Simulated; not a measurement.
## Band gap of Ge2H (hydrogen-terminated (001) film, symmetric dihydride, 8 layers) from density functionals to GW

Aim: the gap of Ge2H (hydrogen-terminated (001) film, symmetric dihydride, 8 layers) at several levels of theory on one structure, with the time that each takes.

Method: density functionals, hybrids and G0W0, plane waves, PAW.

## (1) Set-up

The cell holds 12 atoms: 8 Ge and 4 H. Cell: a = 4.001 Å, b = 4.001 Å, c = 46.600 Å, α = 90.0°, β = 90.0°, γ = 90.0°. It derives from Ge. Vacuum lies along c.

The structure was relaxed with PBEsol (ions only). The runs that relaxed it are not among those shown. The Coulomb interaction is cut off across the vacuum.

The logs state that the PAW files were generated under PBE.

## (2) PBEsol on the 6×6×1 mesh

Levels along a band path and on the mesh show where this functional puts the band edges.

This step: DFT, PBEsol, plane waves, PAW; PAW set soft_1.

The input, input.yaml:

```yaml
crystal:
  lattice:
    - [4.000810168, 0.0, 0.0]
    - [0.0, 4.000810168, 0.0]
    - [0.0, 0.0, 46.6]
  atoms:
    - { symbol: Ge, position: [0.0, 0.0, 0.3945543886] }
    - { symbol: Ge, position: [1.0, 0.5, 0.4242338144] }
    - { symbol: Ge, position: [0.5, 0.5, 0.454530241] }
    - { symbol: Ge, position: [0.5, 1.0, 0.4848297431] }
    - { symbol: Ge, position: [0.0, 0.0, 0.5151702569] }
    - { symbol: Ge, position: [1.0, 0.5, 0.545469759] }
    - { symbol: Ge, position: [0.5, 0.5, 0.5757661856] }
    - { symbol: Ge, position: [0.5, 1.0, 0.6054456114] }
    - { symbol: H, position: [0.3047525499, 1.0, 0.3744762731] }
    - { symbol: H, position: [0.6952474501, 1.0, 0.3744762731] }
    - { symbol: H, position: [0.1952474501, 1.0, 0.6255237269] }
    - { symbol: H, position: [0.8047525499, 0.0, 0.6255237269] }
  periodic: [true, true, false]
kpoints:
  mp_grid: { grid: [6, 6, 1] }
  band_path:
    path: [[0, 0, 0], [0.5, 0, 0], [0.5, 0.5, 0], [0, 0.5, 0], [0, 0, 0]]
    npoints: 10
hamiltonian:
  xc: pbesol
  pseudopotentials: { kind: paw, paw: { folder: soft_1 }, xc_functional: pbe }
scf:
  occupations: { method: fermi_dirac, width: 0.02 }
  n_extra_bands: 8
output:
  eigenvalues: true
  write_density: true
  write_potential: true
  elf: true
  volumetric_format: npy
```

Launch:

```
dft run input.yaml --threads 3 --pin off --max-ram 92160MiB --backend cuda --events-out ev --progress --plain --runs-dir out --devices 1 --max-vram 13GiB
```

Numbers of over 12 decimals in the logs are rounded to 6 here.

Output:

```text
scf.n_extra_bands = 8 over 58 filled bands (N_el = 116.0): the run solves 66 bands
GPUs: using 1 of 1 available (devices: 1).
Engine: dft, x86_64-unknown-linux-gnu
Pseudopotentials: kind: paw
Pseudopotential: Ge, paw, valence charge 14, recommended cutoff 420 eV (normal), soft_1/Ge.paw
Pseudopotential: H, paw, valence charge 1, recommended cutoff 420 eV (normal), soft_1/H.paw
Functional definition: PBEsol
  exchange = pbesol_x
  correlation = pbesol_c
device memory: the entry about to start is reckoned to put 6.9 GiB on a device that reports 39.7 GiB free (of which the cap on the GPU budget leaves the run 13.0 GiB)
GPU FFT provider: cuFFT
GPU libraries: cuBLAS 13.8.2, cuFFT 12.4.0, cuSOLVER 12.3.4
Crystal: 12 atoms, lattice volume = 745.902 Å³
Basis set: ecut = 420 eV, 14603 PW (Γ)
Bands: 66, of which v1, the nominal top of the filled ones, is band 58 counted from 1 (57 counted from 0)
Symmetry: 8 space group operations
Space group: Pmma (ITA 51), of the structure as read, at distance tolerance 9.1e-5 Å
k-points: 16 of 36
Non-local potential: Ge, projectors of the file, l = 0: 2, l = 1: 2, l = 2: 3, l = 3: 1
Non-local potential: H, projectors of the file, l = 0: 2, l = 1: 1
PAW form: soft (Blöchl's): semilocal exchange-correlation on the pseudo side does not see the compensation charge
PAW frozen core: Ge, regenerated for the run's functional, and the local potential with it (the file was generated under x = pbe(κ = 0.804, μ = 0.219515), c = pbe(β = 0.066725))
PAW one-centre angular grid: Ge, 590 points (default); XC on 64 Gauss nodes
PAW one-centre angular grid: H, 110 points (default); XC on 64 Gauss nodes
Initial density: superposition of atomic densities (neutral atoms: chi_scale 0, normalization atom)
Initial wavefunctions: pseudopotential atomic-orbital guess
GPU buffer pool allocated for 233280 grid points (all kernels)
GPU transforms: local potential and band sums: pruned to the plane-wave sphere, on 27×27×320
Functional: x = pbesol(κ = 0.804, μ = 0.123457), c = pbesol(β = 0.046)
SCF iter   1: F=—  HF=-34090.429207 eV  |F-HF|=—  |Δ(HF+E_count)|=         —  Δρ=2.62e-2  dr2=4.32e0  ethr=3.10e-3  ⟨swp⟩=10.1  Hψ=4796  notcnv=0
preconditioner: auto → Resta (q_TF=auto, 2.001 Å⁻¹)  ε∞=1.5  [insulator: Δε(μ)=0.990 eV  Ē_g=21.232 eV  σ=0.020 eV  W_gap=1.00  n_scr=104 (ndim 8)  ℏωp=14.6 eV  f_vac=0.694  D(μ)=0.00/eV (n_scr^D=0)  ε∞_Penn≈1.5  vacuum switching on, ρ_ref=3.3e-2 e/Å³]
SCF iter   2: F=—  HF=-34089.506222 eV  |F-HF|=—  |Δ(HF+E_count)|=   9.23e-1  Δρ=1.15e-2  dr2=1.10e0  ethr=3.10e-3  ⟨swp⟩=3.0  Hψ=1540  notcnv=0  defer=51
SCF iter   3: F=—  HF=-34089.961277 eV  |F-HF|=—  |Δ(HF+E_count)|=   4.55e-1  Δρ=6.55e-3  dr2=5.35e0  ethr=9.51e-4  ⟨swp⟩=4.6  Hψ=2132  notcnv=0  defer=44  recentre
SCF iter   4: F=—  HF=-34089.280975 eV  |F-HF|=—  |Δ(HF+E_count)|=   6.80e-1  Δρ=1.56e-3  dr2=2.76e-2  ethr=9.51e-4  ⟨swp⟩=3.9  Hψ=1581  notcnv=0  defer=54
SCF iter   5: F=—  HF=-34089.278375 eV  |F-HF|=—  |Δ(HF+E_count)|=   2.60e-3  Δρ=7.40e-4  dr2=1.78e-3  ethr=2.38e-5  ⟨swp⟩=3.2  Hψ=1689  notcnv=0  defer=56
SCF iter   6: F=—  HF=-34089.279146 eV  |F-HF|=—  |Δ(HF+E_count)|=   7.71e-4  Δρ=1.50e-4  dr2=1.67e-4  ethr=1.54e-6  ⟨swp⟩=2.8  Hψ=1614  notcnv=0  defer=56
SCF iter   7: F=—  HF=-34089.279135 eV  |F-HF|=—  |Δ(HF+E_count)|=   1.15e-5  Δρ=3.03e-5  dr2=6.33e-6  ethr=1.44e-7  ⟨swp⟩=3.8  Hψ=2275  notcnv=0  defer=56
SCF iter   8: F=—  HF=-34089.279414 eV  |F-HF|=—  |Δ(HF+E_count)|=   2.79e-4  Δρ=1.13e-5  dr2=8.53e-7  ethr=5.45e-9  ⟨swp⟩=2.4  Hψ=1949  notcnv=0  defer=56
SCF iter   9: F=-34089.279414 eV  HF=-34089.279414 eV  |F-HF|=4.47e-8  |Δ(HF+E_count)|=   8.40e-7  Δρ=2.57e-6  dr2=4.95e-8  ethr=8.62e-11  ⟨swp⟩=13.1  Hψ=5607  notcnv=0
SCF 1 converged in 9 iterations: F = -34089.279414 eV  dr2 = 4.95e-8
[...]
device memory: the entry about to start is reckoned to put 5.1 GiB on a device that reports 50.0 GiB free (of which the cap on the GPU budget leaves the run 12.9 GiB)
NSCF: frozen V_eff on 41 k-points
WARN: The output density's exchange-correlation potential varies sharply where the density is thin. Do not read a vacuum level from v_tot or v_xc, or from such a field of the output density. On a cell that repeats whose density bears no net charge and no dipole along the vacuum's axis use v_es (v_loc + v_h of the components); under efield.dipole_correction with no amplitude use v_es + v_field, which holds any externa [...]
SCF converged after 9 iterations
Free energy (F): -34089.279414 eV
Harris-Foulkes:  -34089.279414 eV  (|F-HF|=4.47e-8)
Internal energy: -34089.279414 eV  (E = F + TS)
E sigma→0 (E₀):  -34089.279414 eV
Fermi energy:    -4.060473 eV
--- Per-component energies (eV) ---
  E_band       = -2652.622743
  E_kinetic    = 796.297027
  E_local      = -608800.220874  (includes V_loc(G=0)·N_el)
  E_nonlocal   = 1761.492345
  E_hartree    = 303249.370043
  E_xc         = -602.537798
  E_vxc        = -565.323984  (∫ρ·V_xc dr)
  E_paw        = -15785.504442  (= ΣΔE_a)
  E_vpaw       = -2343.661334  (= ΣTr[D̂ρ^β])
  E_aug_tail   = -0.003549  (compensation charges beyond the density's cutoff)
  E_ewald      = 285284.484332
  E_core_change = 7.343502  (= ΣΔE_core)
  E_smearing   = -0.000000  (= −TS)
  E_closure    = -0.000000  (closes the sum)
  Σ components = -34089.279414   (vs F -34089.279414, Δ=0.00e0)
--- Band table (eV; the first three rows and the last of 16) ---
  k-point 0: bands = [... 54 lower, -5.5489, -5.5031, -4.5826, -4.5714, -3.5579, -3.4156, -3.3963, -2.8054, ... 4 higher]
  k-point 1: bands = [... 54 lower, -5.8517, -5.5246, -5.1937, -4.6647, -3.0898, -2.8525, -2.8133, -1.9641, ... 4 higher]
  k-point 2: bands = [... 54 lower, -6.0777, -5.9719, -5.5073, -5.0070, -3.2527, -3.2427, -2.6694, -1.5488, ... 4 higher]
  k-point 15: bands = [... 54 lower, -7.3503, -7.3503, -7.3371, -7.3371, -2.8991, -2.8991, -2.7629, -2.7629, ... 4 higher]
  ° read free of the cell's end (the report's vacuum.weakly_bound_levels)
```

Elapsed: 11 s, on 1 × NVIDIA H100 80GB HBM3 (shared by 6 runs) with 3 threads of AMD EPYC 7R13 (Zen 3), shared host; peak memory 1.3 GiB.

This step gave:

* filled bands: 58
* gap: 1.014 eV
* valence top at: Γ
* conduction bottom at: Γ
* least direct gap: 1.014 eV
* cell height: 46.60 Å
* thickness between outer atoms: 11.70 Å
* ionisation potential (top face): 4.571 eV
* electron affinity (top face): 3.558 eV

Over mesh and path the gap is 1.014 eV, direct, at k = Γ. The program's warnings for this run: xc potential rough in thin density.

## (3) PBEsol+SOC on the 6×6×1 mesh

This run has two-component orbitals with spin-orbit coupling.

This step: DFT, PBEsol with spin-orbit coupling, plane waves, PAW; PAW set soft_1.

Changes to input.yaml since step 2:

```diff
@@ -22,15 +22,14 @@
   band_path:
-    path: [[0, 0, 0], [0.5, 0, 0], [0.5, 0.5, 0], [0, 0.5, 0], [0, 0, 0]]
-    npoints: 10
+    path: [[0.0, 0.0, 0.0], [0.5, 0.0, 0.0], [0.5, 0.5, 0.0], [0.0, 0.5, 0.0]]
+    npoints: 1
 hamiltonian:
   xc: pbesol
-  pseudopotentials: { kind: paw, paw: { folder: soft_1 }, xc_functional: pbe }
+  pseudopotentials: { kind: paw_fr, paw: { folder: soft_1 }, xc_functional: pbe }
 scf:
   occupations: { method: fermi_dirac, width: 0.02 }
-  n_extra_bands: 8
+  n_extra_bands: 16
+magnetization:
+  noncollinear: true
+  spin_orbit: true
 output:
   eigenvalues: true
-  write_density: true
-  write_potential: true
-  elf: true
-  volumetric_format: npy
```

Output:

```text
[...]
GPUs: using 1 of 1 available (devices: 1).
[...]
non-collinear run that drives no moment, with spin-orbit: no starting moment large enough to seed its density (crystal.atoms[].spin), no starting occupations that ask for one, no magnetisation constraint and no magnetic field, so the semilocal B_xc is pinned to zero
[...]
GPU FFT provider: cuFFT
GPU libraries: cuBLAS 13.8.2, cuFFT 12.4.0, cuSOLVER 12.3.4
Crystal: 12 atoms, lattice volume = 745.902 Å³
Basis set: ecut = 420 eV, 14603 PW (Γ)
Bands: 132, of which v1, the nominal top of the filled ones, is band 116 counted from 1 (115 counted from 0)
Symmetry: 8 space group operations + 8 with time reversal
[...]
k-points: 16 of 36
Projection manifold: j_resolved (fully-relativistic pseudo-atomic orbitals)
[...]
GPU buffer pool allocated for 233280 grid points (all kernels)
[...]
site 8: m = (+0.0000, +0.0000, +0.0000) μB, |m| = 0.0000 μB  (R = 0.63 Å)
  site 9: m = (+0.0000, +0.0000, +0.0000) μB, |m| = 0.0000 μB  (R = 0.63 Å)
  site 10: m = (+0.0000, +0.0000, +0.0000) μB, |m| = 0.0000 μB  (R = 0.63 Å)
  site 11: m = (+0.0000, +0.0000, +0.0000) μB, |m| = 0.0000 μB  (R = 0.63 Å)
Free energy (F): -34090.032875 eV
[...]
Internal energy: -34090.032875 eV  (E = F + TS)
E sigma→0 (E₀):  -34090.032875 eV
Fermi energy:    -4.026339 eV
[...]
--- Band table (eV; the first three rows and the last of 16) ---
  k-point 0: bands = [... 112 lower, -4.6502, -4.6502, -4.4961, -4.4961, -3.5551, -3.5551, -3.4138, -3.4138, ... 12 higher]
  k-point 1: bands = [... 112 lower, -5.1979, -5.1979, -4.6551, -4.6551, -3.0889, -3.0889, -2.8530, -2.8530, ... 12 higher]
  k-point 2: bands = [... 112 lower, -5.4981, -5.4981, -5.0035, -5.0035, -3.2518, -3.2518, -3.2416, -3.2416, ... 12 higher]
  k-point 15: bands = [... 112 lower, -7.3291, -7.3291, -7.3291, -7.3291, -2.8981, -2.8981, -2.8981, -2.8981, ... 12 higher]
  ° read free of the cell's end (the report's vacuum.weakly_bound_levels)
[key lines of the parts left out:]
SCF converged after 9 iterations
Magnetization: |M| = 0.0000 μB,  M = (+0.0000, +0.0000, +0.0000) μB
```

Run time: 19 s. Hardware: 1 × NVIDIA H100 80GB HBM3 (shared by 6 runs) with 3 threads; peak memory 1.3 GiB; 35 s of CPU time.

This step gave:

* gap: 0.9410 eV
* valence top at: Γ
* conduction bottom at: Γ
* least direct gap: 0.9410 eV
* cell height: 46.60 Å
* thickness between outer atoms: 11.70 Å
* ionisation potential (top face): 4.496 eV
* electron affinity (top face): 3.555 eV

Over mesh and listed points the gap is 0.941 eV, direct, at k = Γ. PBEsol+SOC against PBEsol: 0.941 − 1.014 = −0.073 eV, with the same mesh, set of files (read in its fully relativistic form for the spin-orbit run) and cutoff, and both edges at the same k points. The spin-orbit run sees mesh and listed points alone, so its gap is an upper bound: the coupling can move an edge off these points, and the change over the zone, its sign included where it is small, is not known.

## (4) HSE06 on the 6×6×1 mesh

HSE06 mixes in a quarter of exact exchange at short range.

This step: DFT, HSE06, plane waves, PAW; PAW set soft_1.

Changes to input.yaml since step 3:

```diff
@@ -25,11 +25,12 @@
 hamiltonian:
-  xc: pbesol
-  pseudopotentials: { kind: paw_fr, paw: { folder: soft_1 }, xc_functional: pbe }
+  xc: hse06
+  pseudopotentials: { kind: paw, paw: { folder: soft_1 } }
 scf:
-  occupations: { method: fermi_dirac, width: 0.02 }
-  n_extra_bands: 16
-magnetization:
-  noncollinear: true
-  spin_orbit: true
+  occupations: { method: fixed }
+  n_extra_bands: 8
 output:
   eigenvalues: true
+  write_density: true
+  write_potential: true
+  elf: true
+  volumetric_format: npy
```

Output:

```text
[...]
GPUs: using 1 of 1 available (devices: 1).
[...]
davidson cushion auto → on  (no smearing: the cushion is to keep the highest requested band from converging to the state above it; pin scf.eigensolver.cushion to override)
[...]
GPU FFT provider: cuFFT
GPU libraries: cuBLAS 13.8.2, cuFFT 12.4.0, cuSOLVER 12.3.4
Crystal: 12 atoms, lattice volume = 745.902 Å³
Basis set: ecut = 420 eV, 14603 PW (Γ)
[...]
k-point 0: bands = [... 54 lower, -5.9700, -5.8222, -4.9637, -4.9259, -3.1622, -3.1180, -3.0346, -2.5035, ... 4 higher]
  k-point 1: bands = [... 54 lower, -6.2558, -6.0299, -5.5477, -5.0585, -2.7646, -2.4452, -2.4195, -1.5706, ... 4 higher]
  k-point 2: bands = [... 54 lower, -6.5674, -6.3920, -5.9817, -5.4117, -2.8509, -2.8409, -2.2998, -1.1284, ... 4 higher]
  k-point 15: bands = [... 54 lower, -8.0013, -8.0013, -7.9313, -7.9313, -2.5986, -2.5986, -2.4300, -2.4300, ... 4 higher]
  the weakly bound empty levels are not read free of the cell's end (exact_exchange)
[key lines of the parts left out:]
Free energy (F): -34429.290966 eV
Fermi energy:    -4.925933 eV
```

Run time: 2.4 min. Hardware: 1 × NVIDIA H100 80GB HBM3 (shared by 6 runs) with 3 threads; peak memory 2.8 GiB.

Numbers from this step:

| Property | Result |
| --- | --- |
| gap | 1.764 eV |
| valence top at | Γ |
| conduction bottom at | Γ |
| least direct gap | 1.764 eV |
| ionisation potential (top face) | 4.926 eV |
| electron affinity (top face) | 3.162 eV |
| exact-exchange fraction | 0.25 |

Over mesh and listed points the gap is 1.764 eV, direct, at k = Γ. HSE06 against PBEsol: 1.764 − 1.014 = +0.750 eV, with the same mesh, files and cutoff, and both edges at the same k points. The program's warnings for this run: xc potential rough in thin density.

(Continued in part 2 of 2.)

[Paths, hosts, dates, memory and timing lines, banners, echoed tables and standing remarks are left out of the program output.]

[Logs are printed without paths, hosts, clocks, repeated set-up lines and the standing remarks that a program may print on its own settings, such as how far it seeks lower states.]

[Runs of the session that timed out or met a known fault of the program may be left out.]

[Cells called generated may have been cut or substituted from an entry of the Crystallography Open Database or the Materials Project.]

[Hosts, paths, dates, database ids (printed as entryN), source tags and the programs' standing remarks are cut or masked in the printed files.]
